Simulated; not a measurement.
# Quasiparticle gap of HfS2 (1T monolayer), part 2 of 2

Wanted: the gap of HfS2 (1T monolayer) with a many-body correction, and the time that it takes.

PBEsol, then G0W0 on it, plane waves, PAW. Known limits of the many-body steps: finite bands, screening cutoff and k mesh; no spin-orbit coupling in G0W0.

So far. Step 2 (The PBEsol band structure): Over mesh and path the gap is 1.023 eV, from k = Γ to k = (0.500, 0.000, 0.000). The least direct gap found is 1.940 eV, at k = Γ. The program's warnings for this run: xc potential rough in thin density. Step 3 (The quasiparticle correction): Over all 7 irreducible mesh points the G0W0 gap is 2.217 eV, from k = Γ to k = (0.000, -0.500, 0.000). The PBEsol gap of this run on the mesh is 1.023 eV.

### Step 4. Spin-orbit coupling in PBEsol

This run has two-component orbitals with spin-orbit coupling.

This step: DFT, PBEsol with spin-orbit coupling, plane waves, PAW; PAW set soft_1.

File input.yaml:

```yaml
crystal:
  lattice:
    - [3.5757620417, 0.0, 0.0]
    - [-1.7878810208, 3.096700766, 0.0]
    - [0.0, 0.0, 29.0]
  atoms:
    - { symbol: Hf, position: [0.0, 0.0, 0.5] }
    - { symbol: S, position: [0.3333333333, 0.6666666667, 0.5500613961] }
    - { symbol: S, position: [0.6666666667, 0.3333333333, 0.4499386039] }
  periodic: [true, true, false]
kpoints:
  mp_grid: { grid: [6, 6, 1] }
  band_path:
    path: [[0.0, 0.0, 0.0], [0.5, 0.0, 0.0], [0.3333333333, 0.3333333333, 0.0]]
    npoints: 1
hamiltonian:
  xc: pbesol
  pseudopotentials: { kind: paw_fr, paw: { folder: soft_1 }, xc_functional: pbe }
scf:
  occupations: { method: fermi_dirac, width: 0.02 }
  n_extra_bands: 10
magnetization:
  noncollinear: true
  spin_orbit: true
output:
  eigenvalues: true
```

Command:

```
$ dft run input.yaml --threads 4 --pin off --max-ram 17510MiB --backend cpu --events-out ev --progress --plain --runs-dir out
```

Numbers of over 12 decimals in the logs are rounded to 6 here.

What it wrote:

```text
[...]
non-collinear run that drives no moment, with spin-orbit: no starting moment large enough to seed its density (crystal.atoms[].spin), no starting occupations that ask for one, no magnetisation constraint and no magnetic field, so the semilocal B_xc is pinned to zero
Crystal: 3 atoms, lattice volume = 321.119 Å³
Basis set: ecut = 420 eV, 6163 PW (Γ)
Bands: 48, of which v1, the nominal top of the filled ones, is band 38 counted from 1 (37 counted from 0)
Symmetry: 12 space group operations + 12 with time reversal
[...]
k-points: 7 of 36
Projection manifold: j_resolved (fully-relativistic pseudo-atomic orbitals)
[...]
SCF iter   1: F=—  HF=-17392.333678 eV  |F-HF|=—  |Δ(HF+E_count)|=         —  Δρ=2.28e-2  dr2=2.50e0  dr2_m=0.00e0 (ungated)  ethr=3.10e-3  |M|=0.00e0 ∫|m|=0.00e0 μB  |m|>n=0.0e0 m-floor=0.0e0 τ_xc=0.0e0  β_m=0.30  ⟨swp⟩=15.0  Hψ=1273  notcnv=0
[...]
SCF iter   9: F=-17391.538982 eV  HF=-17391.538982 eV  |F-HF|=1.64e-9  |Δ(HF+E_count)|=   8.31e-8  Δρ=1.90e-6  dr2=5.38e-9  dr2_m=0.00e0 (ungated)  ethr=2.63e-10  |M|=0.00e0 ∫|m|=0.00e0 μB  |m|>n=0.0e0 m-floor=0.0e0 τ_xc=0.0e0  ⟨swp⟩=20.1  Hψ=1050  notcnv=0
SCF 1 converged in 9 iterations: F = -17391.538982 eV  dr2 = 5.38e-9
[...]
SCF converged after 9 iterations
Magnetization: |M| = 0.0000 μB,  M = (+0.0000, +0.0000, +0.0000) μB
Absolute magnetization: 0.0000 μB (∫|m|)
  site 0: m = (+0.0000, +0.0000, +0.0000) μB, |m| = 0.0000 μB  (R = 1.04 Å)
  site 1: m = (+0.0000, +0.0000, +0.0000) μB, |m| = 0.0000 μB  (R = 1.04 Å)
  site 2: m = (+0.0000, +0.0000, +0.0000) μB, |m| = 0.0000 μB  (R = 1.04 Å)
Free energy (F): -17391.538982 eV
[...]
Internal energy: -17391.538982 eV  (E = F + TS)
E sigma→0 (E₀):  -17391.538982 eV
Fermi energy:    -5.702736 eV
[...]
--- Band table (eV; the first three rows and the last of 7) ---
  k-point 0: bands = [... 34 lower, -6.3084, -6.3084, -6.1719, -6.1719, -4.3231, -4.3231, -4.2888, -4.2888, ... 6 higher]
  k-point 1: bands = [... 34 lower, -6.9282, -6.9282, -6.7940, -6.7940, -4.4589, -4.4589, -3.4830, -3.4830, ... 6 higher]
  k-point 2: bands = [... 34 lower, -7.3882, -7.3882, -7.2075, -7.2075, -5.0170, -5.0170, -2.5478, -2.5478, ... 6 higher]
  k-point 6: bands = [... 34 lower, -8.2613, -8.2613, -8.1477, -8.1477, -3.4960, -3.4960, -2.7844, -2.7844, ... 6 higher]
```

Run time: 11 s. Hardware: 4 threads of Arm Neoverse V1, shared host; peak memory 1.2 GiB.

Numbers from this step:

```
gap                             : 0.9603 eV
valence top at                  : Γ
conduction bottom at            : M
least direct gap                : 1.849 eV
cell height                     : 29.00 Å
thickness between outer atoms   : 2.904 Å
ionisation potential (top face) : 6.172 eV
electron affinity (top face)    : 5.212 eV
```

Over mesh and listed points the gap is 0.960 eV, from k = Γ to k = (0.500, 0.000, 0.000). The least direct gap found is 1.849 eV, at k = Γ. PBEsol+SOC against PBEsol: 0.960 − 1.023 = −0.063 eV, with the same mesh, set of files (read in its fully relativistic form for the spin-orbit run) and cutoff, and both edges at the same k points. The spin-orbit run sees mesh and listed points alone, so its gap is an upper bound: the coupling can move an edge off these points, and the change over the zone, its sign included where it is small, is not known.

### Step 5. The runs together

Each gap is the least one over the points named; times are wall times on shared hosts, not benchmarks. A G0W0 time includes the run's own self-consistent start. Runs with listed points see these and the mesh alone, so an edge that moves elsewhere is missed. Rows marked * are further runs, not shown as steps, whose inputs differ from the G0W0 step on the same start in the columns given; solver thresholds can differ too. Symmetry makes (0.500, 0.000, 0.000) and (0.000, -0.500, 0.000) one point.

```
       level   mesh       files, cutoff  bands summed, screening                         points  gap (eV)  valence top       conduction bottom  least direct gap (eV)     time
      PBEsol  6×6×1  soft_1 PAW, 420 eV                        -                  mesh and path     1.023            Γ   (0.500, 0.000, 0.000)                  1.940    2.9 s
  PBEsol+SOC  6×6×1  soft_1 PAW, 420 eV                        -         mesh and listed points     0.960            Γ   (0.500, 0.000, 0.000)                  1.849     11 s
G0W0@PBEsol*  6×6×1  soft_1 PAW, 420 eV               210, 41 eV  all 7 irreducible mesh points     2.139            Γ  (0.000, -0.500, 0.000)                  3.211     37 s
 G0W0@PBEsol  6×6×1  soft_1 PAW, 420 eV               492, 75 eV  all 7 irreducible mesh points     2.217            Γ  (0.000, -0.500, 0.000)                  3.268  2.9 min
```

### Step 6. Results

```json
{
  "PBEsol gap over mesh and path": "1.023 eV, from k = Γ to k = (0.500, 0.000, 0.000)",
  "G0W0@PBEsol gap over all 7 irreducible mesh points": "2.217 eV, from k = Γ to k = (0.000, -0.500, 0.000)",
  "PBEsol+SOC gap over mesh and listed points": "0.960 eV",
  "GW settings": "6×6×1 mesh, 473 empty bands, screening to 75 eV, PAW set soft_1 files",
  "known limits": "finite bands, screening cutoff and k mesh; no spin-orbit coupling in G0W0"
}
```

Over all 7 irreducible mesh points the G0W0 gap is 2.217 eV, from k = Γ to k = (0.000, -0.500, 0.000). The PBEsol gap of this run on the mesh is 1.023 eV. The two states that bound the G0W0 gap lie that far apart at the start, so the correction of the gap is 2.217 − 1.023 = +1.194 eV. The valence state moves by −6.739 − (−6.241) = −0.498 eV and the conduction state by −4.522 − (−5.218) = +0.696 eV, on the run's own scale; with 210 bands the edge states move by −0.208 and +0.908 eV, so the split between the edges depends on the bands and cutoff. Both edges that PBEsol shows over mesh and path lie at k points where levels were corrected. Levels at other points were not corrected, so a lower G0W0 gap elsewhere in the zone is not ruled out. From 210 bands and 41 eV to 492 bands and 75 eV the gap moves by 2.217 − 2.139 = +0.078 eV; bands and screening cutoff rise together, so their parts are not told apart. Two runs can't test a law of convergence, so the limit is not known. PBEsol+SOC against PBEsol: 0.960 − 1.023 = −0.063 eV, with the same mesh, set of files (read in its fully relativistic form for the spin-orbit run) and cutoff, and both edges at the same k points. The spin-orbit run sees mesh and listed points alone, so its gap is an upper bound: the coupling can move an edge off these points, and the change over the zone, its sign included where it is small, is not known. What spin-orbit coupling does to the G0W0 levels was not computed, so no sum with the G0W0 gap is formed. The G0W0 runs are scalar-relativistic. No pair of G0W0 runs that differ in the mesh alone is shown (6×6×1 is a supercell whose nearest images lie 21 Å apart), so the error from the mesh is not known here. G0W0 is shown with one set of atomic data (soft_1 PAW), so the error from the files is not known here.

[Paths, hosts, dates, memory and timing lines, banners, echoed tables and standing remarks are left out of the program output.]

[Logs are printed without paths, hosts, clocks, repeated set-up lines and the standing remarks that a program may print on its own settings, such as how far it seeks lower states.]

[Runs of the session that timed out or met a known fault of the program may be left out.]

[Cells called generated may have been cut or substituted from an entry of the Crystallography Open Database or the Materials Project.]

[Hosts, paths, dates, database ids (printed as entryN), source tags and the programs' standing remarks are cut or masked in the printed files.]
